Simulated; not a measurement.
```
BeB2Mo2, from a guessed structure to a relaxed one
1.0
    -1.57299    2.26331    3.39391
     1.57299   -2.26331    3.39391
     1.57299    2.26331   -3.39391
Mo B Be
2 2 1
Direct
  0.29362 0.79362 0.50000
  0.70638 0.20638 0.50000
  0.29253 0.50000 0.79253
  0.70747 0.50000 0.20747
  0.00000 0.00000 0.00000
# method: DFT, PBEsol, plane-wave PAW, files of the set soft_1, scalar-relativistic, no spin, cell and ions relaxed at zero pressure; PAW set soft_1 (and 1 further level or step)
# program: unnamed code
# settings of one run: cutoff 420 eV, 10×10×10 k-mesh, Fermi-Dirac occupations, smearing width 0.05 eV, PAW set soft 1
# cost: 2 runs, 19 s in all on 4 threads of Intel Xeon Platinum 8375C at 2.90GHz (Ice Lake), shared host (the runs of this entry)
# notes: Bands cross the Fermi level, so it is a metal or semimetal at this level. The runs have no spin, and magnetism wasn’t tested.
# space group, relaxed: Immm
# conventional cell: a = 3.146, b = 4.527, c = 6.788 Å; α = 90.0°, β = 90.0°, γ = 90.0°
# volume per atom: 9.67 Å³ (guess 10.09)
```

[Logs are printed without paths, hosts, clocks, repeated set-up lines and the standing remarks that a program may print on its own settings, such as how far it seeks lower states.]

[Hosts, paths, dates, database ids (printed as entryN), source tags and the programs' standing remarks are cut or masked in the printed files.]
